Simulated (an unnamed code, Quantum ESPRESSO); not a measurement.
# Y2CO2 MXene, 1 layer: response to a perpendicular field, part 4 of 6

How does Y2CO2 MXene, 1 layer respond to a gate-like field without added charge?

Quantum ESPRESSO 7.5; plane-wave DFT, PBE, SG15 norm-conserving pseudopotentials; geometry and cross-check by the unnamed code with PAW datasets.

So far. Step 6 (Ground state: field 0.1 V/Å): The dipole goes from -0.0000 to 0.0355 e Å, 0.3546 e Å per V/Å. Step 7 (Electrostatic potential): The slope in the vacuum is 0.100 eV/Å for an applied 0.10 V/Å, as it should be.

## 8. Self-consistent run: field 0.2 V/Å

The input, f2.in:

```
&control
  prefix = 'f2'
  outdir = './out'
  pseudo_dir = './pseudo'
  calculation = 'scf'
  tprnfor = .true.
  tefield = .true.
  dipfield = .true.
/
&system
  ibrav = 0
  nat = 5
  ntyp = 3
  ecutwfc = 60
  ecutrho = 240
  occupations = 'smearing'
  smearing = 'fd'
  degauss = 0.004
  edir = 3
  emaxpos = 0.97
  eopreg = 0.04
  eamp = 0.00388938
/
&electrons
  conv_thr = 1e-09
  mixing_beta = 0.4
  electron_maxstep = 120
  mixing_mode = 'plain'
  startingpot = 'file'
/
ATOMIC_SPECIES
  O   15.9990  O_ONCV_PBE-1.2.upf
  Y   88.9058  Y_ONCV_PBE-1.2.upf
  C   12.0110  C_ONCV_PBE-1.2.upf
CELL_PARAMETERS angstrom
  3.52582275334369 0.00000000000000 0.00000000000000
  -1.76291137667184 3.05345207363683 0.00000000000000
  0.00000000000000 0.00000000000000 22.26263295350000
ATOMIC_POSITIONS crystal
  O   0.333333333333 0.666666666667 0.386371732002
  Y   0.666666666667 0.333333333333 0.419894165939
  C   0.000000000000 -0.000000000000 0.499999997882
  Y   0.333333333333 0.666666666667 0.580105834093
  O   0.666666666667 0.333333333333 0.613628270085
K_POINTS automatic
  12 12 1 0 0 0
```

On the command line:

```console
cp -r out/f0.save out/f2.save
OMP_NUM_THREADS=1 mpirun -n 4 pw.x -nk 4 -in f2.in > f2.out
```

Log:

```text
[banner, memory and clock lines left out]
Program PWSCF v.7.5 starts
[...]
number of electrons       =        38.00
     number of Kohn-Sham states=           23
     kinetic-energy cutoff     =      60.0000  Ry
     charge density cutoff     =     240.0000  Ry
[...]
number of k points=    74  Fermi-Dirac smearing, width (Ry)=  0.0040
[...]
Dense  grid:   101763 G-vectors     FFT dimensions: (  36,  36, 216)
     The initial density is read from file :
[...]
Starting wfcs are random
[...]
estimated scf accuracy    <       0.01976110 Ry
[...]
estimated scf accuracy    <       0.07558665 Ry
[...]
estimated scf accuracy    <       0.00066443 Ry
[...]
estimated scf accuracy    <       0.00002755 Ry
[...]
estimated scf accuracy    <       0.00000332 Ry
[...]
estimated scf accuracy    <       0.00000085 Ry
[...]
estimated scf accuracy    <       0.00000059 Ry
[...]
estimated scf accuracy    <       0.00000014 Ry
[...]
estimated scf accuracy    <          4.3E-09 Ry
[...]
Computed dipole along edir(3) :
        Dipole                0.1339 Ry au,          0.3403 Debye
        Dipole field          0.0010 Ry au,
        E field amplitude [Ha a.u.]:  3.8894E-03
        Potential amp.        0.2301 Ry
        Total length         40.3875 bohr
[...]
the Fermi energy is    -0.9673 ev
!    total energy              =    -229.97669265 Ry
     estimated scf accuracy    <          5.6E-10 Ry
     smearing contrib. (-TS)   =      -0.00294410 Ry
     internal energy E=F+TS    =    -229.97374855 Ry
[...]
one-electron contribution =   -1623.23785515 Ry
     hartree contribution      =     815.43147974 Ry
     xc contribution           =     -37.77307474 Ry
     ewald contribution        =     615.60660377 Ry
     electric field correction =      -0.00090217 Ry
     convergence has been achieved in  10 iterations
[...]
Total force =     0.007493     Total SCF correction =     0.000100
[...]
```

Read from the output:

```
free energy                          : -3128.9923 eV
energy at zero smearing              : -3128.9723 eV
Fermi energy                         : -0.9673 eV
dipole along the normal              : 0.07085 e·Å
valence top, on the run's zero       : 0.2322 eV
conduction bottom, on the run's zero : -1.686 eV
```

By band count these two levels touch or overlap: there is no gap, and they are no band edges.

The dipole goes from -0.0000 to 0.0708 e Å, 0.3542 e Å per V/Å.

## 9. Potential by pp.x

The input, f2.pot.in:

```
&inputpp
  prefix = 'f2'
  outdir = './out'
  filplot = 'f2.pot.dat'
  plot_num = 11
/
```

On the command line:

```console
OMP_NUM_THREADS=1 mpirun -n 4 pp.x -in f2.pot.in > f2.pot.out
```

Read from the output:

- slope of the potential above: 0.2001 eV/Å
- upper vacuum line continued to the top atoms, over the Fermi level: 5.629 eV
- slope of the potential below: 0.1999 eV/Å
- lower vacuum line continued to the bottom atoms, over the Fermi level: 5.807 eV

The slope in the vacuum is 0.200 eV/Å for an applied 0.20 V/Å, as it should be.

## 10. Band structure: field 0.2 V/Å

The input, f2.bands.in:

```
&control
  prefix = 'f2.bands'
  outdir = './out'
  pseudo_dir = './pseudo'
  calculation = 'bands'
  tefield = .true.
  dipfield = .true.
/
&system
  ibrav = 0
  nat = 5
  ntyp = 3
  ecutwfc = 60
  ecutrho = 240
  occupations = 'smearing'
  smearing = 'fd'
  degauss = 0.004
  edir = 3
  emaxpos = 0.97
  eopreg = 0.04
  eamp = 0.00388938
  nbnd = 25
/
&electrons
  conv_thr = 1e-07
  mixing_beta = 0.4
  electron_maxstep = 120
  mixing_mode = 'local-TF'
/
ATOMIC_SPECIES
  O   15.9990  O_ONCV_PBE-1.2.upf
  Y   88.9058  Y_ONCV_PBE-1.2.upf
  C   12.0110  C_ONCV_PBE-1.2.upf
CELL_PARAMETERS angstrom
  3.52582275334369 0.00000000000000 0.00000000000000
  -1.76291137667184 3.05345207363683 0.00000000000000
  0.00000000000000 0.00000000000000 22.26263295350000
ATOMIC_POSITIONS crystal
  O   0.333333333333 0.666666666667 0.386371732002
  Y   0.666666666667 0.333333333333 0.419894165939
  C   0.000000000000 -0.000000000000 0.499999997882
  Y   0.333333333333 0.666666666667 0.580105834093
  O   0.666666666667 0.333333333333 0.613628270085
K_POINTS crystal_b
4
  0.0000000000 0.0000000000 0.0000000000 14
  0.5000000000 0.0000000000 0.0000000000 14
  0.3333333333 0.3333333333 0.0000000000 14
  0.0000000000 0.0000000000 0.0000000000 1
```

On the command line:

```console
cp -r out/f2.save out/f2.bands.save
cp out/f2.xml out/f2.bands.xml
OMP_NUM_THREADS=1 mpirun -n 4 pw.x -nk 4 -in f2.bands.in > f2.bands.out
```

Log:

```text
[banner, memory and clock lines left out]
Program PWSCF v.7.5 starts
[citation notice left out]

[...]
bravais-lattice index     =            0
     lattice parameter (alat)  =       6.6628  a.u.
     unit-cell volume          =    1617.4271 (a.u.)^3
     number of atoms/cell      =            5
     number of atomic types    =            3
     number of electrons       =        38.00
     number of Kohn-Sham states=           25
     kinetic-energy cutoff     =      60.0000  Ry
     charge density cutoff     =     240.0000  Ry
     Exchange-correlation= PBE
                           (   1   4   3   4   0   0   0)

[...]
PseudoPot. # 1 for O  read from file:
     ./pseudo/O_ONCV_PBE-1.2.upf
     Pseudo is Norm-conserving, Zval =  6.0
     Generated using ONCVPSP code by D. R. Hamann
     Using radial grid of  602 points,  4 beta functions with:
                l(1) =   0
                l(2) =   0
                l(3) =   1
                l(4) =   1

     PseudoPot. # 2 for Y  read from file:
     ./pseudo/Y_ONCV_PBE-1.2.upf
     Pseudo is Norm-conserving, Zval = 11.0
     Generated using ONCVPSP code by D. R. Hamann
     Using radial grid of  602 points,  6 beta functions with:
                l(1) =   0
                l(2) =   0
                l(3) =   1
                l(4) =   1
                l(5) =   2
                l(6) =   2

     PseudoPot. # 3 for C  read from file:
     ./pseudo/C_ONCV_PBE-1.2.upf
     Pseudo is Norm-conserving, Zval =  4.0
     Generated using ONCVPSP code by D. R. Hamann
     Using radial grid of  602 points,  4 beta functions with:
                l(1) =   0
                l(2) =   0
                l(3) =   1
                l(4) =   1

     atomic species   valence    mass     pseudopotential
     O                 6.00    15.99900     O ( 1.00)
     Y                11.00    88.90580     Y ( 1.00)
     C                 4.00    12.01100     C ( 1.00)

     No symmetry found

[...]
number of k points=    43  Fermi-Dirac smearing, width (Ry)=  0.0040
[...]
Dense  grid:   101763 G-vectors     FFT dimensions: (  36,  36, 216)

     The potential is recalculated from file :
     ./out/f2.bands.save/charge-density

     Adding external electric field

     Computed dipole along edir(3) :
        Dipole                0.1339 Ry au,          0.3403 Debye
        Dipole field          0.0010 Ry au,

        E field amplitude [Ha a.u.]:  3.8894E-03
        Potential amp.        0.2301 Ry
        Total length         40.3875 bohr

     Starting wfcs are random

     Band Structure Calculation
     Davidson diagonalization with overlap
     c_bands:  1 eigenvalues not converged
     c_bands:  1 eigenvalues not converged

     ethr =  2.63E-10,  avg # of iterations = 88.0

     End of band structure calculation

          k = 0.0000 0.0000 0.0000 ( 12697 PWs)   bands (ev):

   -41.6652 -41.5768 -22.0505 -21.9026 -21.4678 -21.4678 -21.3790 -21.3790
   -17.4194 -17.2873  -9.6491  -4.0857  -4.0857  -3.9282  -3.9282  -3.9128
    -3.4231  -1.2832   0.2321   0.2321   3.2256   3.5213   3.9234   4.0822
     4.0822

          k = 0.0357 0.0206 0.0000 ( 12707 PWs)   bands (ev):

   -41.6643 -41.5758 -22.0497 -21.9039 -21.4832 -21.4699 -21.3945 -21.3812
   -17.4050 -17.2733  -9.6457  -4.0936  -4.0741  -3.9913  -3.9173  -3.8410
    -3.4164  -1.2614   0.1637   0.2121   3.2483   3.5186   3.9432   4.0752
     4.1120

[...]
```

This step gave:

| Item | Value |
| --- | --- |
| valence top, on the run's zero | 0.2321 eV |

Band numbers count within the set of bands kept for display. Electronic bands along the path, in eV, zero at the Fermi level; # counts the bands kept:

```csv
point,#6,#7,#8,#9,#10,#11,#12,#13
Γ,-2.95,-2.46,-0.32,1.20,1.20,4.19,4.49,4.89
halfway,-2.42,-2.15,-0.60,0.02,0.61,4.12,4.94,5.00
M,-1.95,-1.73,-1.27,-0.44,0.32,4.05,5.25,5.29
halfway,-2.03,-1.91,-1.14,-0.48,-0.19,4.21,4.98,5.22
K,-2.15,-2.14,-0.75,-0.75,-0.72,4.01,4.87,5.31
halfway,-2.27,-2.14,-0.72,0.00,0.27,4.23,4.82,5.26
Γ,-2.95,-2.46,-0.32,1.20,1.20,4.19,4.49,4.89
```

By band count these two levels touch or overlap: there is no gap, and they are no band edges.

Upper empty bands that drop with the field can be states of the vacuum, held by the sawtooth; they depend on the cell's width.

## 11. SCF with pw.x: field 0.4 V/Å

f3.in is the input of step 8 with these lines changed:

```diff
@@ -1,3 +1,3 @@
 &control
-  prefix = 'f2'
+  prefix = 'f3'
   outdir = './out'
@@ -21,3 +21,3 @@
   eopreg = 0.04
-  eamp = 0.00388938
+  eamp = 0.00777876
 /
```

On the command line:

```console
cp -r out/f0.save out/f3.save
OMP_NUM_THREADS=1 mpirun -n 4 pw.x -nk 4 -in f3.in > f3.out
```

Log:

```text
[banner, memory and clock lines left out]
Program PWSCF v.7.5 starts
[...]
number of electrons       =        38.00
     number of Kohn-Sham states=           23
     kinetic-energy cutoff     =      60.0000  Ry
     charge density cutoff     =     240.0000  Ry
[...]
number of k points=    74  Fermi-Dirac smearing, width (Ry)=  0.0040
[...]
Dense  grid:   101763 G-vectors     FFT dimensions: (  36,  36, 216)
     The initial density is read from file :
[...]
Starting wfcs are random
[...]
estimated scf accuracy    <       0.09589897 Ry
[...]
estimated scf accuracy    <       0.58004246 Ry
[...]
estimated scf accuracy    <       0.01966911 Ry
[...]
estimated scf accuracy    <       0.00407372 Ry
[...]
estimated scf accuracy    <       0.00014457 Ry
[...]
estimated scf accuracy    <       0.00003929 Ry
[...]
estimated scf accuracy    <       0.00004087 Ry
[...]
estimated scf accuracy    <       0.00002689 Ry
[...]
estimated scf accuracy    <       0.00000869 Ry
[...]
estimated scf accuracy    <       0.00000011 Ry
[...]
estimated scf accuracy    <       0.00000014 Ry
[...]
estimated scf accuracy    <       0.00000001 Ry
[...]
Computed dipole along edir(3) :
        Dipole                0.2682 Ry au,          0.6816 Debye
        Dipole field          0.0021 Ry au,
        E field amplitude [Ha a.u.]:  7.7788E-03
        Potential amp.        0.4600 Ry
        Total length         40.3875 bohr
[...]
the Fermi energy is    -0.9378 ev
!    total energy              =    -229.97825617 Ry
     estimated scf accuracy    <          5.7E-10 Ry
     smearing contrib. (-TS)   =      -0.00294690 Ry
     internal energy E=F+TS    =    -229.97530927 Ry
[...]
one-electron contribution =   -1623.22593526 Ry
     hartree contribution      =     815.42023312 Ry
     xc contribution           =     -37.77259770 Ry
     ewald contribution        =     615.60660377 Ry
     electric field correction =      -0.00361320 Ry
     convergence has been achieved in  13 iterations
[...]
Total force =     0.014895     Total SCF correction =     0.000091
[...]
```

Numbers from this step:

```
free energy                          : -3129.0136 eV
energy at zero smearing              : -3128.9935 eV
Fermi energy                         : -0.9378 eV
dipole along the normal              : 0.1419 e·Å
valence top, on the run's zero       : 0.2613 eV
conduction bottom, on the run's zero : -1.638 eV
```

By band count these two levels touch or overlap: there is no gap, and they are no band edges.

The dipole goes from -0.0000 to 0.1419 e Å, 0.3548 e Å per V/Å.

## 12. Electrostatic potential

The input, f3.pot.in:

```
&inputpp
  prefix = 'f3'
  outdir = './out'
  filplot = 'f3.pot.dat'
  plot_num = 11
/
```

On the command line:

```console
OMP_NUM_THREADS=1 mpirun -n 4 pp.x -in f3.pot.in > f3.pot.out
```

Numbers from this step:

* slope of the potential above: 0.4001 eV/Å
* upper vacuum line continued to the top atoms, over the Fermi level: 5.542 eV
* slope of the potential below: 0.3999 eV/Å
* lower vacuum line continued to the bottom atoms, over the Fermi level: 5.904 eV

The slope in the vacuum is 0.400 eV/Å for an applied 0.40 V/Å, as it should be.

Each curve counts from the Fermi level of its own run.

The runs together. Table of potential energy by z:

```csv
z (Å),potential at 0 V/Å (eV),potential at 0.1 V/Å (eV),potential at 0.2 V/Å (eV),potential at 0.4 V/Å (eV)
0,5.72,5.31,4.90,4.09
1,5.72,5.00,4.29,2.86
2,5.72,5.10,4.49,3.26
3,5.72,5.20,4.69,3.66
4,5.72,5.30,4.89,4.06
5,5.72,5.40,5.09,4.46
6,5.71,5.49,5.28,4.85
7,5.59,5.47,5.35,5.11
8,2.48,2.43,2.38,2.28
9,-14.9,-14.9,-15.0,-15.0
10,-4.88,-4.90,-4.91,-4.94
11,-4.66,-4.67,-4.67,-4.67
12,-1.00,-0.994,-0.985,-0.967
13,-17.5,-17.4,-17.4,-17.4
14,-2.05,-2.01,-1.97,-1.89
15,5.42,5.52,5.62,5.81
16,5.70,5.89,6.08,6.47
17,5.72,6.01,6.30,6.88
18,5.72,6.11,6.50,7.28
19,5.72,6.21,6.70,7.68
20,5.72,6.31,6.90,8.08
21,5.72,6.41,7.10,8.48
22,5.72,5.76,5.81,5.91
```

## 13. Band structure: field 0.4 V/Å

f3.bands.in is the input of step 10 with these lines changed:

```diff
@@ -1,3 +1,3 @@
 &control
-  prefix = 'f2.bands'
+  prefix = 'f3.bands'
   outdir = './out'
@@ -20,3 +20,3 @@
   eopreg = 0.04
-  eamp = 0.00388938
+  eamp = 0.00777876
   nbnd = 25
```

On the command line:

```console
cp -r out/f3.save out/f3.bands.save
cp out/f3.xml out/f3.bands.xml
OMP_NUM_THREADS=1 mpirun -n 4 pw.x -nk 4 -in f3.bands.in > f3.bands.out
```

Log:

```text
[banner, memory and clock lines left out]
Program PWSCF v.7.5 starts
[citation notice left out]

[...]
bravais-lattice index     =            0
     lattice parameter (alat)  =       6.6628  a.u.
     unit-cell volume          =    1617.4271 (a.u.)^3
     number of atoms/cell      =            5
     number of atomic types    =            3
     number of electrons       =        38.00
     number of Kohn-Sham states=           25
     kinetic-energy cutoff     =      60.0000  Ry
     charge density cutoff     =     240.0000  Ry
     Exchange-correlation= PBE
                           (   1   4   3   4   0   0   0)

[...]
PseudoPot. # 1 for O  read from file:
     ./pseudo/O_ONCV_PBE-1.2.upf
     Pseudo is Norm-conserving, Zval =  6.0
     Generated using ONCVPSP code by D. R. Hamann
     Using radial grid of  602 points,  4 beta functions with:
                l(1) =   0
                l(2) =   0
                l(3) =   1
                l(4) =   1

     PseudoPot. # 2 for Y  read from file:
     ./pseudo/Y_ONCV_PBE-1.2.upf
     Pseudo is Norm-conserving, Zval = 11.0
     Generated using ONCVPSP code by D. R. Hamann
     Using radial grid of  602 points,  6 beta functions with:
                l(1) =   0
                l(2) =   0
                l(3) =   1
                l(4) =   1
                l(5) =   2
                l(6) =   2

     PseudoPot. # 3 for C  read from file:
     ./pseudo/C_ONCV_PBE-1.2.upf
     Pseudo is Norm-conserving, Zval =  4.0
     Generated using ONCVPSP code by D. R. Hamann
     Using radial grid of  602 points,  4 beta functions with:
                l(1) =   0
                l(2) =   0
                l(3) =   1
                l(4) =   1

     atomic species   valence    mass     pseudopotential
     O                 6.00    15.99900     O ( 1.00)
     Y                11.00    88.90580     Y ( 1.00)
     C                 4.00    12.01100     C ( 1.00)

     No symmetry found

[...]
number of k points=    43  Fermi-Dirac smearing, width (Ry)=  0.0040
[...]
Dense  grid:   101763 G-vectors     FFT dimensions: (  36,  36, 216)

     The potential is recalculated from file :
     ./out/f3.bands.save/charge-density

     Adding external electric field

     Computed dipole along edir(3) :
        Dipole                0.2682 Ry au,          0.6816 Debye
        Dipole field          0.0021 Ry au,

        E field amplitude [Ha a.u.]:  7.7788E-03
        Potential amp.        0.4600 Ry
        Total length         40.3875 bohr

     Starting wfcs are random

     Band Structure Calculation
     Davidson diagonalization with overlap
     c_bands:  1 eigenvalues not converged
     c_bands:  1 eigenvalues not converged
     c_bands:  1 eigenvalues not converged
     c_bands:  1 eigenvalues not converged
     c_bands:  1 eigenvalues not converged
     c_bands:  1 eigenvalues not converged
     c_bands:  1 eigenvalues not converged
     c_bands:  1 eigenvalues not converged

     ethr =  2.63E-10,  avg # of iterations = 95.8

     End of band structure calculation

          k = 0.0000 0.0000 0.0000 ( 12697 PWs)   bands (ev):

   -41.6796 -41.5049 -22.0567 -21.8389 -21.4825 -21.4825 -21.3070 -21.3070
   -17.4522 -17.2000  -9.6199  -4.1098  -4.1098  -3.9140  -3.8490  -3.8490
    -3.3693  -1.2538   0.2614   0.2614   2.7441   3.3321   3.5534   4.1014
     4.1014

          k = 0.0357 0.0206 0.0000 ( 12707 PWs)   bands (ev):

   -41.6787 -41.5040 -22.0562 -21.8399 -21.4979 -21.4846 -21.3225 -21.3091
   -17.4378 -17.1859  -9.6164  -4.1207  -4.0984  -3.9441  -3.8379  -3.8084
    -3.3613  -1.2320   0.1929   0.2413   2.7650   3.3518   3.5513   4.0928
     4.1308

[...]
```

This step gave:

| Property | Result |
| --- | --- |
| valence top, on the run's zero | 0.2614 eV |

Band numbers count within the set of bands kept for display. The electronic bands at the labelled points (eV, zero at the Fermi level; # counts the bands kept):

```csv
point,#6,#7,#8,#9,#10,#11,#12,#13
Γ,-2.91,-2.43,-0.32,1.20,1.20,3.68,4.27,4.49
halfway,-2.46,-2.11,-0.60,0.02,0.61,4.11,4.62,4.97
M,-1.99,-1.71,-1.26,-0.44,0.32,4.05,5.24,5.26
halfway,-2.08,-1.85,-1.13,-0.48,-0.19,4.20,4.98,5.18
K,-2.13,-2.12,-0.77,-0.75,-0.70,4.00,4.88,5.24
halfway,-2.34,-2.08,-0.72,0.00,0.27,4.22,4.74,5.03
Γ,-2.91,-2.43,-0.32,1.20,1.20,3.68,4.27,4.49
```

By band count these two levels touch or overlap: there is no gap, and they are no band edges.

Upper empty bands that drop with the field can be states of the vacuum, held by the sawtooth; they depend on the cell's width.

(Part 4 of 6 ends here.)

[Logs are printed without paths, hosts, clocks, repeated set-up lines and the standing remarks that a program may print on its own settings, such as how far it seeks lower states.]

[Hosts, paths, dates, database ids (printed as entryN), source tags and the programs' standing remarks are cut or masked in the printed files.]

[Maps of the electrostatic potential energy from the unnamed code leave out the sawtooth potential of an applied field or a dipole correction, so their vacuum need not be flat; planar profiles and work functions include it.]
